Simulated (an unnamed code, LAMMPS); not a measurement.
# Liquid mixture of dimethyl sulfoxide and formic acid at 300 K (235 atoms): cheaper and dearer calculations compared, part 2 of 4

One fixed geometry of liquid mixture of dimethyl sulfoxide and formic acid at 300 K (235 atoms) is solved on a ladder of settings. A setting counts as converged where the r.m.s. difference of forces stays under 1 % of the r.m.s. force.

unnamed code; Kohn-Sham DFT, PBE+D3(BJ), PAW (set soft_2), plane waves.

The cell: 47 C, 20 S, 34 O and 134 H. The network of contacts between molecules at the start is that of the classical potential that made the cell. The density was typed from a rule of thumb and may lie off the real one at this temperature. Only the Γ point is sampled in the main run, in a cell whose shortest periodic width is 14 Å.

So far. Step 4 (Functional revPBE+D3(BJ)): Forces differ from the reference by 64 meV/Å r.m.s., 8.1 % of their size; the pressure by +0.29 GPa and the gap by +0.062 eV.

## 5. Support functions medium

The cell is solved in localised support functions. Besides, the program derives a nominal cutoff of 464 eV for this run, against the reference's 420.

This step: Kohn-Sham DFT, PBE+D3(BJ), PAW (set soft_2), localised support functions (medium) (unnamed code).

input.yaml reads:

```yaml
crystal:
  lattice:
    - [14.08936, 0.0, 0.0]
    - [0.0, 14.08936, 0.0]
    - [0.0, 0.0, 14.08936]
  atoms:
    [... the 235 atom lines of step 3 ...]
kpoints:
  mp_grid: { grid: [1, 1, 1] }
hamiltonian:
  xc: pbe
  dispersion: d3bj
scf:
  occupations: { method: fixed }
  eigensolver: { kind: { support_functions: { accuracy: medium } } }
  mixing: { beta: 0.4 }
  max_iter: 150
output:
  forces: true
  stress: true
  populations: true
  dos:
    method: { smearing: { sigma: 0.15 } }
    de: 0.1
    projected: { site_lists: { C: [C], H: [H], O: [O], S: [S] } }
  eigenvalues: true
```

On the command line:

```
dft run input.yaml --threads 8 --pin off --max-ram 15872MiB --backend cpu --events-out ev --progress --plain --runs-dir out
```

Numbers of over 12 decimals in the logs are rounded to 6 here.

The program printed:

```text
Warning: scf.eigensolver.kind.support_functions: disabling space-group detection — the functions' gradient is summed over unrotated k-points, so no spatial operation reduces the k-mesh or symmetrises the density; time reversal is kept, so that k and −k are solved as one point where they differ and the mesh holds both, and exact exchange and, on two spinor components, a DFT+U term hold to it where the run has them: [...]
Warning: basis.ecutwfc = 464 eV, auto-derived: no grid that the accuracy of the support functions lays serves the files at the lower one that their records recommend; a deck with other species or settings can derive another value
settings of this run that can trade accuracy for cost: scf.eigensolver.kind.support_functions [...]
[...]
Crystal: 235 atoms, lattice volume = 2796.880 Å³
Basis set: ecut = 464 eV, 63461 PW (Γ), exchange–correlation on 240×240×240 points (8 copies of the dense FFT grid, shifted against one another)
Bands: 388, of which v1, the nominal top of the filled ones, is band 323 counted from 1 (322 counted from 0)
Symmetry: 1 space group operations
k-points: 1
[...]
SCF iter   1: F=—  HF=-51321.657572 eV  |F-HF|=—  |Δ(HF+E_count)|=         —  Δρ=1.13e-1  dr2=4.29e2  ethr=1.00e-1
[...]
SCF iter  14: F=—  HF=-51259.929905 eV  |F-HF|=—  |Δ(HF+E_count)|=   1.27e-3  Δρ=1.23e-5  dr2=7.07e-6  ethr=3.19e-9  κ⁻¹=2.9e-5(r=7)
SCF iter  15: F=-51259.932064 eV  HF=-51259.932064 eV  |F-HF|=3.58e-7  |Δ(HF+E_count)|=   2.16e-3  Δρ=8.25e-6  dr2=2.72e-6  ethr=1.09e-9
SCF 1 converged in 15 iterations: F = -51259.951708 eV  dr2 = 2.72e-6
[...]
output.dos: on the support functions the solved levels are converged up to 5.068 eV from the Fermi level, so that the curves end at 4.234 eV, below the run's highest bands: a larger scf.n_extra_bands or scf.max_iter (beside forces or a stress its default or more) can extend them
SCF converged after 15 iterations
Stability not checked: this state was not tested for a lower state beside it, because the mixer in use, unlike msr1, does not test its closes by its own steps (another_mixer; see scf.mixing.algorithm and scf.lower_state_search)
Free energy (F): -51259.951708 eV
[...]
Internal energy: -51259.951708 eV  (E = F + TS)
E sigma→0 (E₀):  -51259.951708 eV
Fermi energy:    -0.181138 eV
[...]
Σ components = -51259.951708   (vs F -51259.951708, Δ=0.00e0)
--- Forces (eV/Å), atoms counted from 1 ---
  atom   1  C      0.40470572     0.00780536    -0.92205890
  atom   2  S      0.50455395     0.14551071    -0.92834511
  atom   3  C      0.85055442    -2.55240824     0.86896498
  atom   4  O     -0.65385043     0.19084794     0.94130851
[...]
atom 235  H     -0.28585596    -0.07930783    -0.20828520
  max |Σ_I F_I| component: 1.05e-3 eV/Å
--- Stress (GPa, compression-positive) ---
        0.356061      -0.001125      -0.155641
       -0.001125       0.228470      -0.458896
       -0.155640      -0.458896       0.866836
  P = ⅓ Tr σ = 0.4838 GPa (4.838 kbar)
--- Band table (eV) ---
[...]
--- Löwdin populations: 235 sites ---
  site symbol       q [e]
     0      C      4.5689
     1      S      4.8736
     2      C      4.5686
[...]
234      H      0.8249
  spilling = 0.017346 (of n_electrons = 646.000000)
[...]
```

Run time: 1.9 min. Hardware: 8 threads of Intel Xeon Platinum 8488C (Sapphire Rapids), shared host; peak memory 6.6 GiB; 15 min of CPU time.

The program notes that the band table was not solved further than the SCF left it and it switched symmetry off.

Keys that differ from the reference: support_functions.accuracy = "medium", scf.max_iter = 150 and scf.mixing.beta = 0.4.

Forces differ from the reference by 6.1 meV/Å r.m.s., 0.76 % of their size, within a tolerance of 1 %; the energy by -3.7 meV/atom and the pressure by -0.035 GPa. It took 1.9 min and 15 cycles; the reference's time can't be set against it, since the two runs asked for unlike analyses.

## 6. K-mesh 2×2×2

A denser mesh tests the sampling of the Brillouin zone.

This step: Kohn-Sham DFT, PBE+D3(BJ), PAW (set soft_2), plane waves (unnamed code).

input.yaml, the sections that differ from step 5:

```yaml
kpoints:
  mp_grid: { grid: [2, 2, 2] }
scf:
  occupations: { method: fixed }
output:
  forces: true
  stress: true
  populations: intrinsic
  dos:
    method: { smearing: { sigma: 0.1 } }
    de: 0.1
    projected: { site_lists: { C: [C], H: [H], O: [O], S: [S] } }
  eigenvalues: true
# crystal, hamiltonian: as in step 5
```

The program printed:

```text
[...]
Crystal: 235 atoms, lattice volume = 2796.880 Å³
Basis set: ecut = 420 eV, 54795 PW (Γ), exchange–correlation on 192×192×192 points (8 copies of the dense FFT grid, shifted against one another)
Bands: 558, of which v1, the nominal top of the filled ones, is band 323 counted from 1 (322 counted from 0)
Symmetry: 1 space group operations
[...]
k-points: 8
[...]
SCF iter   1: F=—  HF=-51259.503133 eV  |F-HF|=—  |Δ(HF+E_count)|=         —  Δρ=7.20e-3  dr2=1.90e0  ethr=1.77e-3  ⟨swp⟩=5.0  Hψ=16240  notcnv=0  defer=1840
[...]
SCF iter  10: F=—  HF=-51259.057867 eV  |F-HF|=—  |Δ(HF+E_count)|=   3.43e-7  Δρ=3.39e-6  dr2=3.17e-7  ethr=2.66e-10  ⟨swp⟩=2.0  Hψ=5176  notcnv=0  defer=1848
SCF iter  11: F=-51259.057867 eV  HF=-51259.057867 eV  |F-HF|=2.32e-8  |Δ(HF+E_count)|=   8.60e-8  Δρ=1.55e-6  dr2=7.23e-8  ethr=1.55e-11  ⟨swp⟩=18.0  Hψ=32271  notcnv=0
SCF 1 converged in 11 iterations: F = -51259.057867 eV  dr2 = 7.23e-8
[...]
SCF converged after 11 iterations
Free energy (F): -51259.057867 eV
[...]
Internal energy: -51259.057867 eV  (E = F + TS)
E sigma→0 (E₀):  -51259.057867 eV
Fermi energy:    -0.172541 eV
[...]
Σ components = -51259.057867   (vs F -51259.057867, Δ=0.00e0)
--- Forces (eV/Å), atoms counted from 1 ---
  atom   1  C      0.40789770     0.01359960    -0.92564110
  atom   2  S      0.50520884     0.14653409    -0.92742144
  atom   3  C      0.85784145    -2.55337349     0.87236103
  atom   4  O     -0.65322111     0.18930441     0.94038881
[...]
atom 235  H     -0.28653228    -0.07836731    -0.21897721
  max |Σ_I F_I| component: 1.42e-4 eV/Å
--- Stress (GPa, compression-positive) ---
        0.387270       0.002841      -0.157931
        0.002841       0.265524      -0.460685
       -0.157931      -0.460685       0.903999
  P = ⅓ Tr σ = 0.5189 GPa (5.189 kbar)
--- Band table (eV; the first three rows and the last of 8) ---
[...]
--- intrinsic populations: 235 sites ---
  site symbol       q [e]
     0      C      4.6592
     1      S      4.9243
     2      C      4.6647
[...]
234      H      0.8468
  spilling = -0.000000 (of n_electrons = 646.000000)
```

It took 3.5 min on 8 threads; peak memory 12 GiB.

The program notes that it cut back its work space to fit the memory limit.

Forces differ from the reference by 0.30 meV/Å r.m.s., 0.038 % of their size, well within a tolerance of 1 %; the energy by +0.062 meV/atom and the gap by -0.0083 eV. It took 3.5 min and 11 cycles; the reference's time can't be set against it, since the two runs asked for unlike analyses.

## 7. Functional PBEsol+D3(BJ)

PBEsol restores the gradient expansion of exchange for slowly varying densities and usually gives shorter bonds in solids than PBE. Besides, the parameters of the dispersion term change with the functional.

This step: Kohn-Sham DFT, PBEsol+D3(BJ), PAW (set soft_2), plane waves (unnamed code).

Edit input.yaml of step 6 so:

```diff
@@ -8,5 +8,5 @@
 kpoints:
-  mp_grid: { grid: [2, 2, 2] }
+  mp_grid: { grid: [1, 1, 1] }
 hamiltonian:
-  xc: pbe
+  xc: pbesol
   dispersion: d3bj
@@ -17,3 +17,3 @@
   stress: true
-  populations: intrinsic
+  populations: true
   dos:
```

The program printed:

```text
[...]
Crystal: 235 atoms, lattice volume = 2796.880 Å³
Basis set: ecut = 420 eV, 54795 PW (Γ), exchange–correlation on 192×192×192 points (8 copies of the dense FFT grid, shifted against one another)
Bands: 558, of which v1, the nominal top of the filled ones, is band 323 counted from 1 (322 counted from 0)
Symmetry: 1 space group operations
[...]
k-points: 1
[...]
SCF iter   1: F=—  HF=-50455.937406 eV  |F-HF|=—  |Δ(HF+E_count)|=         —  Δρ=6.94e-3  dr2=1.58e0  ethr=1.77e-3  ⟨swp⟩=5.0  Hψ=2029  notcnv=0  defer=231
[...]
SCF iter  10: F=—  HF=-50455.572563 eV  |F-HF|=—  |Δ(HF+E_count)|=   1.80e-6  Δρ=4.22e-6  dr2=4.90e-7  ethr=2.41e-10  ⟨swp⟩=3.0  Hψ=648  notcnv=0  defer=231
SCF iter  11: F=-50455.572564 eV  HF=-50455.572564 eV  |F-HF|=8.60e-9  |Δ(HF+E_count)|=   1.35e-7  Δρ=1.62e-6  dr2=7.93e-8  ethr=1.55e-11  ⟨swp⟩=16.0  Hψ=4286  notcnv=0
SCF 1 converged in 11 iterations: F = -50455.572564 eV  dr2 = 7.93e-8
[...]
SCF converged after 11 iterations
Free energy (F): -50455.572564 eV
[...]
Internal energy: -50455.572564 eV  (E = F + TS)
E sigma→0 (E₀):  -50455.572564 eV
Fermi energy:    -0.189475 eV
[...]
Σ components = -50455.572564   (vs F -50455.572564, Δ=0.00e0)
--- Forces (eV/Å), atoms counted from 1 ---
  atom   1  C      0.54493849     0.21590358    -1.08990418
  atom   2  S      0.37200135    -0.02551418    -1.10341397
  atom   3  C      1.11490875    -2.63581686     0.97072367
  atom   4  O     -0.77934492     0.32330318     1.12385048
[...]
atom 235  H     -0.29624701    -0.06345255    -0.38453712
  max |Σ_I F_I| component: 1.19e-4 eV/Å
--- Stress (GPa, compression-positive) ---
       -0.107901       0.013051      -0.304377
        0.013051      -0.313402      -0.497043
       -0.304377      -0.497043       0.427816
  P = ⅓ Tr σ = 0.0022 GPa (0.022 kbar)
--- Band table (eV) ---
[...]
--- Löwdin populations: 235 sites ---
  site symbol       q [e]
     0      C      4.5872
     1      S      4.8772
     2      C      4.5859
[...]
234      H      0.8240
  spilling = 0.016915 (of n_electrons = 646.000000)
```

Run time: 22 s. Hardware: 8 threads; peak memory 4.2 GiB.

Forces differ from the reference by 133 meV/Å r.m.s., 17 % of their size; the pressure by -0.52 GPa and the gap by -0.053 eV.

## 8. Functional RPBE+D3(BJ)

This functional strengthens the gradient correction of exchange, which tends to weaken binding against PBE. Besides, the parameters of the dispersion term change with the functional.

This step: Kohn-Sham DFT, RPBE+D3(BJ), PAW (set soft_2), plane waves (unnamed code).

Edit input.yaml of step 7 so:

```diff
@@ -10,3 +10,3 @@
 hamiltonian:
-  xc: pbesol
+  xc: rpbe
   dispersion: d3bj
```

The program printed:

```text
[...]
Crystal: 235 atoms, lattice volume = 2796.880 Å³
Basis set: ecut = 420 eV, 54795 PW (Γ), exchange–correlation on 192×192×192 points (8 copies of the dense FFT grid, shifted against one another)
Bands: 558, of which v1, the nominal top of the filled ones, is band 323 counted from 1 (322 counted from 0)
Symmetry: 1 space group operations
[...]
k-points: 1
[...]
SCF iter   1: F=—  HF=-51494.205778 eV  |F-HF|=—  |Δ(HF+E_count)|=         —  Δρ=8.49e-3  dr2=2.38e0  ethr=1.77e-3  ⟨swp⟩=5.0  Hψ=2030  notcnv=0  defer=230
[...]
SCF iter  10: F=—  HF=-51493.694715 eV  |F-HF|=—  |Δ(HF+E_count)|=   2.12e-7  Δρ=3.22e-6  dr2=2.76e-7  ethr=2.92e-10  ⟨swp⟩=2.0  Hψ=647  notcnv=0  defer=231
SCF iter  11: F=-51493.694714 eV  HF=-51493.694714 eV  |F-HF|=5.48e-8  |Δ(HF+E_count)|=   4.57e-8  Δρ=1.53e-6  dr2=6.42e-8  ethr=1.55e-11  ⟨swp⟩=17.0  Hψ=4033  notcnv=0
SCF 1 converged in 11 iterations: F = -51493.694714 eV  dr2 = 6.42e-8
[...]
SCF converged after 11 iterations
Free energy (F): -51493.694714 eV
[...]
Internal energy: -51493.694714 eV  (E = F + TS)
E sigma→0 (E₀):  -51493.694714 eV
Fermi energy:    -0.063417 eV
[...]
Σ components = -51493.694714   (vs F -51493.694714, Δ=0.00e0)
--- Forces (eV/Å), atoms counted from 1 ---
  atom   1  C      0.31265187    -0.04252608    -0.89235126
  atom   2  S      0.49090659     0.26798537    -0.86613121
  atom   3  C      0.77569915    -2.54874880     0.85532929
  atom   4  O     -0.59297108     0.14330213     0.84338856
[...]
atom 235  H     -0.29470415    -0.08129850    -0.17363149
  max |Σ_I F_I| component: 3.59e-5 eV/Å
--- Stress (GPa, compression-positive) ---
        0.425294       0.003604      -0.137952
        0.003604       0.405183      -0.441695
       -0.137952      -0.441695       1.067089
  P = ⅓ Tr σ = 0.6325 GPa (6.325 kbar)
--- Band table (eV) ---
[...]
--- Löwdin populations: 235 sites ---
  site symbol       q [e]
     0      C      4.5556
     1      S      4.8751
     2      C      4.5562
[...]
234      H      0.8247
  spilling = 0.017800 (of n_electrons = 646.000000)
```

Wall time 22 s (8 threads); peak memory 4.2 GiB; 2.6 min of CPU time.

Forces differ from the reference by 75 meV/Å r.m.s., 9.4 % of their size; the pressure by +0.11 GPa and the gap by +0.075 eV.

## 9. Spin polarised

Spin is switched on, but no starting moments are typed.

This step: Kohn-Sham DFT, PBE+D3(BJ), PAW (set soft_2), plane waves (unnamed code).

input.yaml, the sections that differ from step 8:

```yaml
hamiltonian:
  xc: pbe
  dispersion: d3bj
scf:
  occupations: { method: fixed }
  lower_state_search: "off"
output:
  forces: true
  stress: true
  populations: true
  dos:
    method: { smearing: { sigma: 0.15 } }
    de: 0.1
    projected: { site_lists: { C: [C], H: [H], O: [O], S: [S] } }
  eigenvalues: true
magnetization:
  spin_polarized: true
# crystal, kpoints: as in step 8
```

The program printed:

```text
[...]
Crystal: 235 atoms, lattice volume = 2796.880 Å³
Basis set: ecut = 420 eV, 54795 PW (Γ), exchange–correlation on 192×192×192 points (8 copies of the dense FFT grid, shifted against one another)
Bands: 558, of which v1, the nominal top of the filled ones, is band 323 counted from 1 (322 counted from 0)
Symmetry: 1 space group operations
[...]
k-points: 1
[...]
SCF iter   1: F=—  HF=-51392.505220 eV  |F-HF|=—  |Δ(HF+E_count)|=         —  Δρ=5.62e-2 (↑5.62e-2 ↓5.62e-2)  dr2=4.24e2  dr2_m=0.00e0  M=0.000 μB ∫|m|=0.000 μB  β_m=0.30  ethr=3.10e-3  ⟨swp⟩=5.0  Hψ=2028  notcnv=0  defer=230
[...]
spin=Collinear: Resta preconditioning applied to the charge; magnetization (m = ρ↑ − ρ↓) channel mixes plain (no charge-response kernel on spin).
SCF iter   2: F=—  HF=-51297.188232 eV  |F-HF|=—  |Δ(HF+E_count)|=    9.53e1  Δρ=3.24e-2 (↑3.24e-2 ↓3.24e-2)  dr2=1.17e2  dr2_m=0.00e0  M=0.000 μB ∫|m|=0.000 μB  β_m=0.45  ethr=3.10e-3  ⟨swp⟩=3.0  Hψ=950  notcnv=0  defer=226
SCF iter   3: F=—  HF=-51261.466167 eV  |F-HF|=—  |Δ(HF+E_count)|=    3.57e1  Δρ=1.07e-2 (↑1.07e-2 ↓1.07e-2)  dr2=9.13e0  dr2_m=0.00e0  M=0.000 μB ∫|m|=0.000 μB  β_m=0.61  ethr=3.10e-3  ⟨swp⟩=3.0  Hψ=941  notcnv=0  defer=231
[...]
SCF iter  13: F=—  HF=-51259.072543 eV  |F-HF|=—  |Δ(HF+E_count)|=   1.72e-7  Δρ=1.10e-6 (↑1.10e-6 ↓1.10e-6)  dr2=1.39e-7  dr2_m=0.00e0  M=0.000 μB ∫|m|=0.000 μB  β_m=0.63  ethr=9.86e-11  ⟨swp⟩=2.0  Hψ=650  notcnv=0  defer=231
SCF iter  14: F=-51259.072543 eV  HF=-51259.072543 eV  |F-HF|=2.18e-9  |Δ(HF+E_count)|=   3.05e-8  Δρ=4.33e-7 (↑4.33e-7 ↓4.33e-7)  dr2=2.05e-8  dr2_m=0.00e0  M=0.000 μB ∫|m|=0.000 μB  ethr=1.55e-11  ⟨swp⟩=16.0  Hψ=4354  notcnv=0
SCF 1 converged in 14 iterations: F = -51259.072543 eV  dr2 = 2.05e-8
[...]
SCF converged after 14 iterations
Magnetization: 0.0000 μB (323.0000 up, 323.0000 down)
Absolute magnetization: 0.0000 μB (∫|ρ↑−ρ↓|)
[...]
Per-site moments (μB) at R_I (Å): [(0.0, 0.446232), (0.0, 0.635721), (0.0, 0.432049), (0.0, 0.635721), (0.0, 0.446232), (0.0, 0.454674), (0.0, 0.458666), (0.0, 0.447175), [...]
Free energy (F): -51259.072543 eV
[...]
Internal energy: -51259.072543 eV  (E = F + TS)
E sigma→0 (E₀):  -51259.072543 eV
Fermi energy:    -0.180220 eV
[...]
Σ components = -51259.072543   (vs F -51259.072543, Δ=0.00e0)
--- Forces (eV/Å), atoms counted from 1 ---
  atom   1  C      0.40849719     0.01345720    -0.92552940
  atom   2  S      0.50459753     0.14699189    -0.92694378
  atom   3  C      0.85761930    -2.55373752     0.87183689
  atom   4  O     -0.65303426     0.18942653     0.93999924
[...]
atom 235  H     -0.28656224    -0.07829156    -0.21886975
  max |Σ_I F_I| component: 1.15e-4 eV/Å
--- Stress (GPa, compression-positive) ---
        0.387744       0.002876      -0.157931
        0.002876       0.266469      -0.460894
       -0.157931      -0.460894       0.903716
  P = ⅓ Tr σ = 0.5193 GPa (5.193 kbar)
--- Band table (eV) ---
[...]
--- Löwdin populations: 235 sites ---
  site symbol       q [e]    m [muB]
     0      C      4.5691     0.0000
     1      S      4.8734     0.0000
     2      C      4.5688     0.0000
[...]
234      H      0.8249     0.0000
  spilling = 0.017334 (of n_electrons = 646.000000)
```

Elapsed: 27 s, on 8 threads; peak memory 4.8 GiB.

The program notes that spin was on with no starting moments.

Keys that differ from the reference: magnetization.spin_polarized = true and scf.lower_state_search = "off".

Forces differ from the reference by 0.016 meV/Å r.m.s., 0.002 % of their size. The run ended on the unpolarised solution; from a start without moments that doesn't show that none is preferred.

Numbers from this run:

- free energy: -51259.0725 eV
- free energy per atom: -218.1237 eV/atom
- SCF cycles: 14
- pressure: 0.5193 GPa
- r.m.s. force component: 0.7957 eV/Å
- longest force: 4.329 eV/Å
- Fermi energy: -0.1802 eV
- gap (highest filled to lowest empty level): 3.32 eV
- spilling of the projection: 0.01733

Length of the force by element and coordination:

```csv
element,coordination,atoms,mean length of the force (eV/Å),spread,least,most
C,all,47,1.73,0.825,0.399,4.33
C,3,7,2.32,0.855,1.42,4.07
C,4,40,1.62,0.773,0.399,4.33
H,all,134,0.896,0.542,0.158,3.61
O,all,34,1.22,0.712,0.247,3.57
O,1,27,1.16,0.714,0.247,3.57
O,2,7,1.44,0.663,0.414,2.19
S,all,20,1.56,0.734,0.660,3.58
```

Löwdin charges by element and coordination (they lack the spilled electrons, 0.048 e an atom on average):

| element | coordination | atoms | mean charge (e) | spread | least | most |
| --- | --- | --- | --- | --- | --- | --- |
| C | all | 47 | -0.432 | 0.370 | -0.639 | 0.480 |
| C | 3 | 7 | 0.450 | 0.0192 | 0.418 | 0.480 |
| C | 4 | 40 | -0.587 | 0.0218 | -0.639 | -0.548 |
| H | all | 134 | 0.218 | 0.0436 | 0.163 | 0.412 |
| O | all | 34 | -0.628 | 0.176 | -0.793 | -0.391 |
| O | 1 | 27 | -0.678 | 0.163 | -0.793 | -0.391 |
| O | 2 | 7 | -0.432 | 0.02 | -0.458 | -0.402 |
| S | all | 20 | 1.18 | 0.032 | 1.13 | 1.23 |

States in the cell by windows of 1 eV, zero at the Fermi level; the larger projections on atomic orbitals stand beside the total:

```csv
from (eV),to (eV),total up,total down,C p,O p,H s,S p,C s
-14,-13,0.7,0.7,0.1,0.0,0.2,0.2,0.5
-13,-12,17.4,17.4,0.3,0.1,11.6,3.5,18.6
-12,-11,5.9,5.9,1.0,2.6,3.1,0.5,4.1
-11,-10,4.7,4.7,1.4,3.0,1.9,0.1,1.6
-10,-9,18.8,18.8,6.8,2.4,7.7,1.2,5.8
-9,-8,0.1,0.1,0.0,0.0,0.0,0.0,0.0
-8,-7,6.6,6.6,3.8,5.7,2.1,0.2,0.3
-7,-6,38.0,38.0,30.5,14.7,14.3,10.7,0.7
-6,-5,46.1,46.1,39.0,19.3,16.4,12.5,0.5
-5,-4,43.0,43.0,36.7,17.3,21.0,7.0,0.2
-4,-3,32.9,32.9,18.1,19.1,12.9,12.3,0.2
-3,-2,9.7,9.7,1.4,16.1,0.6,0.9,0.1
-2,-1,23.7,23.7,7.1,35.8,1.9,0.4,0.8
-1,0,19.7,19.7,3.8,22.9,1.5,7.0,0.5
0,1,2.3,2.3,0.4,2.6,0.2,0.9,0.0
1,3,0.0,0.0,0.0,0.0,0.0,0.0,0.0
3,4,5.1,5.1,5.1,3.4,0.3,0.4,0.2
4,5,28.6,28.6,8.9,6.0,7.9,16.3,4.6
```

With fixed occupations the program's Fermi level is the highest filled level; weight inside the gap is the broadening of levels at its edges.

Between -24 and -14 eV lie 107 more states.

The levels nearest the highest filled one (over half full), pooled over k-points and spins:

```csv
level less the highest filled one (eV),occupation
-0.0525,1
-0.0525,1
-0.0125,1
-0.0125,1
0,1
0,1
3.32,0
3.32,0
3.46,0
3.46,0
3.51,0
3.51,0
```

(Continued in part 3 of 4.)

[Logs are printed without paths, hosts, clocks, repeated set-up lines and the standing remarks that a program may print on its own settings, such as how far it seeks lower states.]

[Hosts, paths, dates, database ids (printed as entryN), source tags and the programs' standing remarks are cut or masked in the printed files.]
